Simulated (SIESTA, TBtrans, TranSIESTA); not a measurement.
# Green-function transport: 7 atomic layers of GaAs(001), As-terminated, between Pd(100) leads (relaxed at zero bias, lead layers held)

A study of how the conductance of 7 atomic layers of GaAs(001), As-terminated, between Pd(100) leads (relaxed at zero bias, lead layers held) changes with the level of theory. The current runs along the third cell vector; the first and last atoms are layers of the leads.

Method: PBE, numerical atomic orbitals (DZP), PseudoDojo norm-conserving files converted to PSML; other levels are named step by step, in the first sound run; inputs show where later runs differ, in SIESTA 5.4.2, TranSIESTA 5.4.2 and TBtrans 5.4.2.

In doubt: a PseudoDojo file used here is known to give poor structures and forces, which bears on pressures, cells, forces and phonons.

## (1) Set-up

The cell holds 33 atoms: 26 Pd, 4 As and 3 Ga. Cell: a = 3.940 Å, b = 3.940 Å, c = 36.080 Å, α = 90.0°, β = 90.0°, γ = 90.0°. Regions: left electrode layer, 8 atoms (8 Pd); scattering region, 17 atoms (10 Pd, 4 As and 3 Ga); right electrode layer, 8 atoms (8 Pd). The structure's axis is c.

## (2) Relaxing the channel

The cell was put together by a script, and a conductance hangs on how the channel binds, so the channel relaxes first, in a cell of fixed length. The input lists the atoms that are held; the electrode layers are among them, since they must match the electrode run.

RELAX.fdf

```
SystemLabel RELAX
NumberOfAtoms 33
NumberOfSpecies 3
%block ChemicalSpeciesLabel
  1 46 Pd
  2 33 As
  3 31 Ga
%endblock ChemicalSpeciesLabel
LatticeConstant 1.0 Ang
%block LatticeVectors
  3.940000 0.000000 0.000000
  0.000000 3.940000 0.000000
  0.000000 0.000000 36.080043
%endblock LatticeVectors
AtomicCoordinatesFormat Ang
%block AtomicCoordinatesAndAtomicSpecies
  0.000000 0.000000 0.985000 1
  1.970000 1.970000 0.985000 1
  1.970000 0.000000 2.955000 1
  0.000000 1.970000 2.955000 1
  0.000000 0.000000 4.925000 1
  1.970000 1.970000 4.925000 1
  1.970000 0.000000 6.895000 1
  0.000000 1.970000 6.895000 1
  0.000000 0.000000 8.865000 1
  1.970000 1.970000 8.865000 1
  1.970000 0.000000 10.835000 1
  0.000000 1.970000 10.835000 1
  0.000000 0.000000 12.622372 2
  1.970000 0.000000 14.099922 3
  1.970000 1.970000 15.577472 2
  0.000000 1.970000 17.055021 3
  0.000000 0.000000 18.532571 2
  1.970000 0.000000 20.010121 3
  1.970000 1.970000 21.487670 2
  1.970000 0.000000 23.275043 1
  0.000000 1.970000 23.275043 1
  0.000000 0.000000 25.245043 1
  1.970000 1.970000 25.245043 1
  1.970000 0.000000 27.215043 1
  0.000000 1.970000 27.215043 1
  0.000000 0.000000 29.185043 1
  1.970000 1.970000 29.185043 1
  1.970000 0.000000 31.155043 1
  0.000000 1.970000 31.155043 1
  0.000000 0.000000 33.125043 1
  1.970000 1.970000 33.125043 1
  1.970000 0.000000 35.095043 1
  0.000000 1.970000 35.095043 1
%endblock AtomicCoordinatesAndAtomicSpecies
XC.Functional GGA
XC.Authors PBE
PAO.BasisSize DZP
PAO.EnergyShift 0.01 Ry
PAO.SplitNorm 0.15
Mesh.Cutoff 250 Ry
ElectronicTemperature 800 K
Spin non-polarized
MaxSCFIterations 70
SCF.MustConverge true
SCF.DM.Tolerance 0.001
SCF.H.Tolerance 0.01 eV
SCF.Mixer.Method Pulay
SCF.Mixer.Weight 0.05
SCF.Mixer.History 10
WriteMullikenPop 1
%block kgrid.MonkhorstPack
  5 0 0 0.0
  0 5 0 0.0
  0 0 1 0.0
%endblock kgrid.MonkhorstPack
Diag.ParallelOverK true
MD.TypeOfRun Broyden
MD.Steps 16
MD.MaxForceTol 0.08 eV/Ang
MD.MaxDispl 0.15 Ang
Geometry.Must.Converge false
WriteForces true
WriteMDXmol true
%block Geometry.Constraints
  atom [1 -- 8]
  atom [26 -- 33]
%endblock Geometry.Constraints
```

Launch:

```bash
$ OMP_NUM_THREADS=1 mpirun -n 4 siesta RELAX.fdf > relax.out
```

The program printed:

```text
[set-up: chosen lines alone; mixer, timer, moment and ruler lines and repeats of a warning are left out throughout]
                           *  WELCOME TO SIESTA  *
reinit: Reading from file RELAX.fdf
reinit: System Label: RELAX
Semicore shell(s) with  8 electrons included in the valence for Pd
Semicore shell(s) with 10 electrons included in the valence for As
Semicore shell(s) with 10 electrons included in the valence for Ga
%block PAO.Basis                 # Define Basis set
# WARNING: This information might be incomplete!
Pd                    5                    # Species label, number of l-shells
 n=4   0   1                         # n, l, Nzeta
   2.568
   1.000
 n=5   0   2                         # n, l, Nzeta
   7.504      5.540
   1.000      1.000
 n=4   1   1                         # n, l, Nzeta
   2.914
   1.000
 n=5   1   1                         # n, l, Nzeta
   7.504
   1.000
 n=4   2   2                         # n, l, Nzeta
   4.908      3.224
   1.000      1.000
As                    4                    # Species label, number of l-shells
 n=4   0   2                         # n, l, Nzeta
   4.878      3.442
   1.000      1.000
 n=4   1   2                         # n, l, Nzeta
   6.330      4.543
   1.000      1.000
 n=3   2   1                         # n, l, Nzeta
   2.547
   1.000
 n=4   2   1                         # n, l, Nzeta
   6.330
   1.000
Ga                    4                    # Species label, number of l-shells
 n=4   0   2                         # n, l, Nzeta
   5.761      4.135
   1.000      1.000
 n=4   1   2                         # n, l, Nzeta
   7.969      5.866
   1.000      1.000
 n=3   2   1                         # n, l, Nzeta
   3.094
   1.000
 n=4   2   1                         # n, l, Nzeta
   7.969
   1.000
%endblock PAO.Basis
siesta: System type = bulk
initatomlists: Number of atoms, orbitals, and projectors:     33   620   594
redata: Spin configuration                          = none
redata: Mesh Cutoff                                 =   250.0000 Ry
redata: Max. number of SCF Iter                     =       70
Total number of electrons:   567.000000
siesta: k-grid: Number of k-points = 13
  [ 1 -- 8 ]
  [ 26 -- 33 ]
                        Begin Broyden opt. move =      0
Attempting to read DM from file... Failed...
InitMesh: MESH = 40 x 40 x 360 = 576000
InitMesh: Mesh cutoff (required, used) =   250.000   275.152 Ry
[...]
iscf     Eharris(eV)        E_KS(eV)     FreeEng(eV)     dDmax    Ef(eV) dHmax(eV)
   scf:    1  -113082.285252  -113470.720050  -113471.471115  1.032229 -4.774270 81.578909
   scf:    2   -75673.732350  -101717.094229  -101717.648614  1.964370 -2.857115797.220907
   scf:    3  -110414.113785  -113351.727237  -113352.419477  1.921920 -4.397133103.256323
   scf:    4  -113598.650120  -113606.014622  -113606.831559  0.179261 -4.630918 15.038507
   scf:    5  -113590.950905  -113600.197712  -113601.005676  0.031867 -4.616124 11.701425
   scf:    6  -113587.514580  -113603.511314  -113604.348145  0.105554 -4.655683 20.153850
   scf:    7  -113606.620732  -113608.255402  -113609.095958  0.021232 -4.659557 11.548594
   scf:    8  -113611.734175  -113611.713999  -113612.564040  0.029721 -4.693014  3.362742
   scf:    9  -113610.938031  -113611.755428  -113612.609345  0.025608 -4.740877  3.732178
   scf:   10  -113607.264860  -113610.678341  -113611.540374  0.058576 -4.862107  7.335953
   scf:   11  -113611.532778  -113611.179167  -113612.035598  0.028513 -4.940622  6.602819
   scf:   12  -113611.841854  -113613.179367  -113614.030095  0.023116 -4.982927  3.292578
[... 116 or more further cycles, with the geometry moves between them ...]
   scf:    2  -103702.333304  -110315.284211  -110315.732806  0.286395 -4.485569391.610731
   scf:    3  -113655.595453  -113613.174513  -113613.996304  0.289278 -4.973727  5.301952
   scf:    4  -113613.892654  -113613.665516  -113614.487391  0.003939 -4.975655  2.735984
   scf:    5  -113613.722152  -113613.807144  -113614.631263  0.005586 -4.968925  1.063887
   scf:    6  -113613.797236  -113613.823548  -113614.647613  0.002317 -4.969479  0.736451
   scf:    7  -113613.812996  -113613.830155  -113614.654030  0.001477 -4.970329  0.465826
   scf:    8  -113613.829106  -113613.833749  -113614.657509  0.000688 -4.970967  0.194730
   scf:    9  -113613.833028  -113613.834272  -113614.658045  0.000324 -4.970997  0.104291
   scf:   10  -113613.833830  -113613.834384  -113614.658163  0.000181 -4.971077  0.078569
   scf:   11  -113613.832535  -113613.833988  -113614.657820  0.000212 -4.970981  0.150846
   scf:   12  -113613.833480  -113613.834318  -113614.658131  0.000220 -4.971064  0.088832
   scf:   13  -113613.834441  -113613.834461  -113614.658290  0.000082 -4.971039  0.003173
SCF Convergence by DM+H criterion
max |DM_out - DM_in|         :     0.0000820356
max |H_out - H_in|      (eV) :     0.0031729697
SCF cycle converged after 13 iterations
[...]
siesta: E_KS(eV) =          -113613.8345
[...]
Max    0.037386    constrained
[...]
outcoor: Relaxed atomic coordinates (Ang):
[...]
siesta: Final energy (eV):
siesta:  Band Struct. =  -17654.236461
siesta:       Kinetic =   45538.000979
siesta:       Hartree =  101262.084371
siesta:         Edftu =       0.000000
siesta:       Eso     =       0.000000
siesta:    Ext. field =       0.000000
siesta:         Exch. =  -18186.591387
siesta:         Corr. =   -1070.424087
siesta:     Bulk bias =       0.000000
siesta:   Exch.-corr. =  -19257.015474
siesta:  Ion-electron = -250496.636192
siesta:       Ion-ion =    9339.731855
siesta:       Ekinion =       0.000000
siesta: D3 dispersion =       0.000000
siesta:         Total = -113613.834461
siesta:         Fermi =      -4.971039
[...]
WARNING: BASIS_ENTHALPY and BASIS_HARRIS_ENTHALPY files are deprecated. They will be removed in future releases.
[...]
Job completed
Job completed
```

The job ended after 13 min (4 MPI ranks of Arm Neoverse V1, shared host; peak memory 1.5 GiB).

Relaxation path:

| step | energy less that of the first step (eV) |
| --- | --- |
| 1 | 0.0000 |
| 2 | -0.1694 |
| 3 | -0.4108 |
| 4 | -0.3984 |
| 5 | -0.4233 |
| 6 | -0.4236 |
| 7 | -0.4282 |

The atoms that moved most (Å):

| atom | dx | dy | dz | length |
| --- | --- | --- | --- | --- |
| As19 | 0.000 | 0.000 | 0.153 | 0.153 |
| As13 | 0.000 | 0.000 | -0.151 | 0.151 |
| Pd12 | 0.000 | 0.000 | 0.095 | 0.095 |
| Pd21 | 0.000 | 0.000 | -0.093 | 0.093 |
| Pd11 | 0.000 | 0.000 | -0.037 | 0.037 |
| Pd20 | 0.000 | 0.000 | 0.037 | 0.037 |
| Pd23 | 0.000 | 0.000 | -0.026 | 0.026 |
| Pd9 | 0.000 | 0.000 | 0.025 | 0.025 |

Final coordinates:

```xyz
33
Lattice="3.9400 0.0000 0.0000 0.0000 3.9400 0.0000 0.0000 0.0000 36.0800" Properties=species:S:1:pos:R:3 pbc="T T T"
Pd    0.0000    0.0000    0.9850
Pd    1.9700    1.9700    0.9850
Pd    1.9700    0.0000    2.9550
Pd    0.0000    1.9700    2.9550
Pd    0.0000    0.0000    4.9250
Pd    1.9700    1.9700    4.9250
Pd    1.9700    0.0000    6.8950
Pd    0.0000    1.9700    6.8950
Pd    0.0000    0.0000    8.8897
Pd    1.9700    1.9700    8.8464
Pd    1.9700    0.0000   10.7979
Pd    0.0000    1.9700   10.9299
As    0.0000    0.0000   12.4711
Ga    1.9700    0.0000   14.0854
As    1.9700    1.9700   15.5698
Ga    0.0000    1.9700   17.0544
As    0.0000    0.0000   18.5396
Ga    1.9700    0.0000   20.0238
As    1.9700    1.9700   21.6403
Pd    1.9700    0.0000   23.3118
Pd    0.0000    1.9700   23.1819
Pd    0.0000    0.0000   25.2638
Pd    1.9700    1.9700   25.2191
Pd    1.9700    0.0000   27.2080
Pd    0.0000    1.9700   27.2228
Pd    0.0000    0.0000   29.1850
Pd    1.9700    1.9700   29.1850
Pd    1.9700    0.0000   31.1550
Pd    0.0000    1.9700   31.1550
Pd    0.0000    0.0000   33.1250
Pd    1.9700    1.9700   33.1250
Pd    1.9700    0.0000   35.0950
Pd    0.0000    1.9700   35.0950
```

This step gave:

| Item | Value |
| --- | --- |
| free energy | -113614.6583 eV |
| Fermi energy | -4.971 eV |
| orbitals | 620 |
| largest force component on a free atom | 0.03739 eV/Å |
| geometry steps | 8 |

The path lists 7 of the run's 8 geometries; the energy of the last one is missing from the table. From the first geometry to the last the energy changes by -0.431 eV.

## (3) Bulk run of the lead

This step: PBE, numerical atomic orbitals (DZP), PseudoDojo norm-conserving files converted to PSML; periodic bulk run (SIESTA 5.4.2).

System of this step: principal layer of the lead. It takes space group Fm-3m (No. 225, cubic). The conventional cell has a = 3.940 Å, b = 3.940 Å, c = 3.940 Å, α = 90.00°, β = 90.00°, γ = 90.00°. Nearest to Pd lie 12 Pd at 2.79 Å.

First the electrode alone: a periodic run of one principal layer, saved for the self-energies. Its Fermi level is the reference for all that follows.

ELEC.fdf

```
SystemLabel ELEC
NumberOfAtoms 8
NumberOfSpecies 3
%block ChemicalSpeciesLabel
  1 46 Pd
  2 33 As
  3 31 Ga
%endblock ChemicalSpeciesLabel
LatticeConstant 1.0 Ang
%block LatticeVectors
  3.940000 0.000000 0.000000
  0.000000 3.940000 0.000000
  0.000000 0.000000 7.880000
%endblock LatticeVectors
AtomicCoordinatesFormat Ang
%block AtomicCoordinatesAndAtomicSpecies
  0.000000 0.000000 0.985000 1
  1.970000 1.970000 0.985000 1
  1.970000 0.000000 2.955000 1
  0.000000 1.970000 2.955000 1
  0.000000 0.000000 4.925000 1
  1.970000 1.970000 4.925000 1
  1.970000 0.000000 6.895000 1
  0.000000 1.970000 6.895000 1
%endblock AtomicCoordinatesAndAtomicSpecies
XC.Functional GGA
XC.Authors PBE
PAO.BasisSize DZP
PAO.EnergyShift 0.01 Ry
PAO.SplitNorm 0.15
Mesh.Cutoff 300 Ry
ElectronicTemperature 300 K
Spin non-polarized
MaxSCFIterations 200
SCF.MustConverge true
SCF.DM.Tolerance 0.0001
SCF.H.Tolerance 0.001 eV
SCF.Mixer.Method Pulay
SCF.Mixer.Weight 0.05
SCF.Mixer.History 10
WriteMullikenPop 1
%block kgrid.MonkhorstPack
  8 0 0 0.0
  0 8 0 0.0
  0 0 12 0.0
%endblock kgrid.MonkhorstPack
Diag.ParallelOverK true
TS.HS.Save true
TS.DE.Save true
```

Launch:

```bash
$ OMP_NUM_THREADS=1 mpirun -n 4 siesta ELEC.fdf > dzp.lead.out
```

The program printed:

```text
[set-up: chosen lines alone; mixer, timer, moment and ruler lines and repeats of a warning are left out throughout]
                           *  WELCOME TO SIESTA  *
reinit: Reading from file ELEC.fdf
reinit: System Label: ELEC
Semicore shell(s) with  8 electrons included in the valence for Pd
Semicore shell(s) with 10 electrons included in the valence for As
Semicore shell(s) with 10 electrons included in the valence for Ga
%block PAO.Basis                 # Define Basis set
# WARNING: This information might be incomplete!
Pd                    5                    # Species label, number of l-shells
 n=4   0   1                         # n, l, Nzeta
   2.568
   1.000
 n=5   0   2                         # n, l, Nzeta
   7.504      5.540
   1.000      1.000
 n=4   1   1                         # n, l, Nzeta
   2.914
   1.000
 n=5   1   1                         # n, l, Nzeta
   7.504
   1.000
 n=4   2   2                         # n, l, Nzeta
   4.908      3.224
   1.000      1.000
As                    4                    # Species label, number of l-shells
 n=4   0   2                         # n, l, Nzeta
   4.878      3.442
   1.000      1.000
 n=4   1   2                         # n, l, Nzeta
   6.330      4.543
   1.000      1.000
 n=3   2   1                         # n, l, Nzeta
   2.547
   1.000
 n=4   2   1                         # n, l, Nzeta
   6.330
   1.000
Ga                    4                    # Species label, number of l-shells
 n=4   0   2                         # n, l, Nzeta
   5.761      4.135
   1.000      1.000
 n=4   1   2                         # n, l, Nzeta
   7.969      5.866
   1.000      1.000
 n=3   2   1                         # n, l, Nzeta
   3.094
   1.000
 n=4   2   1                         # n, l, Nzeta
   7.969
   1.000
%endblock PAO.Basis
siesta: System type = bulk
initatomlists: Number of atoms, orbitals, and projectors:      8   152   144
redata: Spin configuration                          = none
redata: Mesh Cutoff                                 =   300.0000 Ry
redata: Max. number of SCF Iter                     =      200
Total number of electrons:   144.000000
siesta: k-grid: Number of k-points = 424
Attempting to read DM from file... Failed...
InitMesh: MESH = 48 x 48 x 90 = 207360
InitMesh: Mesh cutoff (required, used) =   300.000   360.524 Ry
[...]
iscf     Eharris(eV)        E_KS(eV)     FreeEng(eV)     dDmax    Ef(eV) dHmax(eV)
   scf:    1   -29450.066745   -29485.292289   -29485.331885  0.466571 -4.824968  2.659064
   scf:    2   -29486.029108   -29485.668582   -29485.708199  0.018758 -4.911695  2.321378
   scf:    3   -29487.309479   -29486.851105   -29486.894308  0.125806 -5.512921  0.027051
   scf:    4   -29486.844147   -29486.848242   -29486.892102  0.005801 -5.543916  0.088212
   scf:    5   -29486.850481   -29486.850116   -29486.894755  0.006351 -5.534620  0.002425
   scf:    6   -29486.848281   -29486.849373   -29486.894194  0.002843 -5.549142  0.050518
   scf:    7   -29486.850560   -29486.850156   -29486.894755  0.002949 -5.534422  0.003205
   scf:    8   -29486.850127   -29486.850142   -29486.894756  0.000171 -5.535401  0.000379
mix: Pulay -- inversion failed, > SVD [rank/size] 4 / 7
   scf:    9   -29486.850152   -29486.850147   -29486.894757  0.000037 -5.535517  0.000171
SCF Convergence by DM+H criterion
max |DM_out - DM_in|         :     0.0000367673
max |H_out - H_in|      (eV) :     0.0001705823
SCF cycle converged after 9 iterations
[...]
siesta: E_KS(eV) =           -29486.8501
[...]
Max    0.006461    constrained
[...]
siesta: Final energy (eV):
siesta:  Band Struct. =   -4726.571936
siesta:       Kinetic =    9874.526635
siesta:       Hartree =    5747.681278
siesta:         Edftu =       0.000000
siesta:       Eso     =       0.000000
siesta:    Ext. field =       0.000000
siesta:         Exch. =   -4340.853594
siesta:         Corr. =    -261.008606
siesta:     Bulk bias =       0.000000
siesta:   Exch.-corr. =   -4601.862201
siesta:  Ion-electron =  -22291.705460
siesta:       Ion-ion =  -18215.490399
siesta:       Ekinion =       0.000000
siesta: D3 dispersion =       0.000000
siesta:         Total =  -29486.850147
siesta:         Fermi =      -5.535517
[...]
WARNING: BASIS_ENTHALPY and BASIS_HARRIS_ENTHALPY files are deprecated. They will be removed in future releases.
[...]
Mulliken Atomic Populations:
Atom #   charge [q] valence [e]  Species
     1     0.000000   18.000000  Pd
     2     0.000000   18.000000  Pd
     3     0.000000   18.000000  Pd
     4     0.000000   18.000000  Pd
     5    -0.000000   18.000000  Pd
     6    -0.000000   18.000000  Pd
     7    -0.000000   18.000000  Pd
     8    -0.000000   18.000000  Pd
--------------------
 Total    -0.000000
[...]
Job completed
Job completed
```

The job ended after 31 s (4 MPI ranks; peak memory 0.89 GiB).

Numbers from this step:

* free energy: -29486.8948 eV
* Fermi energy: -5.536 eV
* orbitals: 152
* largest coupling past the next principal layer: 0 eV

SIESTA lists orbital radii in bohr. The longest on the lead's atoms, 7.50 bohr, is 3.97 Å, so two such orbitals overlap up to 7.94 Å; the nearest atoms of layers two apart are 10.05 Å apart. The projectors of the pseudopotentials let the Hamiltonian reach a little farther than the overlap.

The open system couples each principal layer to its neighbours alone. The stored Hamiltonian has no element past the next layer.

(Continued in part 2 of 4.)

[Logs are printed without paths, hosts, clocks, repeated set-up lines and the standing remarks that a program may print on its own settings, such as how far it seeks lower states.]

[Hosts, paths, dates, database ids (printed as entryN), source tags and the programs' standing remarks are cut or masked in the printed files.]

[The hand estimate by Mott's formula is printed only where it lies within 25 % of the full integral.]
